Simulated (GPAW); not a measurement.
Entries from a set of simulations; values are calculated unless marked as measured.

## Near-edge structure at the Se K edge of zinc-blende (ZnSe)₁₋ₓ(CdSe)ₓ at x = 0.25

The cell holds 16 atoms: 6 Zn, 8 Se and 2 Cd. Cell: a = 8.151 Å, b = 8.151 Å, c = 8.151 Å, α = 60.0°, β = 60.0°, γ = 60.0°. 16-atom zinc-blende cell, 2 of 8 Zn sites taken by Cd at random, lattice constants typed for the ends and interpolated (Vegard), atoms relaxed.

```
method                        : X-ray absorption from dipole matrix elements to empty bands, plane-wave PAW revPBE (and 2 further levels or steps)
program                       : GPAW 26.7.0
settings of one run           : absorber element Se, edge K, core hole XCH, cutoff 400 eV, 3×3×3 k-mesh, smearing width 0.04 eV, charge keyword -1 e, hole distance 8.151 Å, k mesh spectrum 4×4×4, empty bands 196, core width tabulated 2.33 eV
cost                          : 6 runs, 27 min in all on 4 MPI ranks of Intel Xeon Platinum 8259CL at 2.50GHz (Skylake/Cascade Lake), shared host (the runs of this entry)
absorber and edge             : Se K, atom 2 of the ground-state input (counted from 1)
surroundings                  : 2 Zn at 2.46 Å, 1 Zn at 2.47 Å and 1 Cd at 2.60 Å (distorted tetrahedral)
highest intensity below 24 eV : 6.6 eV above the zero, height 1.47
```

The Se K edge of atom 2, with 2 Zn at 2.46 Å, 1 Zn at 2.47 Å and 1 Cd at 2.60 Å (distorted tetrahedral), has its highest intensity of the first 24 eV at 6.6 eV above the zero, 1.5 times the mean level of the first 20 eV (Gaussian full width 2.33 eV up to 4 eV, rising linearly to 3.5 eV at 25 eV). The script folds with a Gaussian, whereas the core hole's own line is a Lorentzian, so the onset is too steep and the first peak too high.

[Logs are printed without paths, hosts, clocks, repeated set-up lines and the standing remarks that a program may print on its own settings, such as how far it seeks lower states.]

[Hosts, paths, dates, database ids (printed as entryN), source tags and the programs' standing remarks are cut or masked in the printed files.]

[Lists of maxima count a maximum above −3 eV only where it reaches 4 % of the highest in the window and stands out from its surroundings by 2 % of it (1.5 % where it reaches 55 %); shoulders and weaker maxima are passed over, and of the rest the first, up to two pre-edge ones and the few strongest are named.]
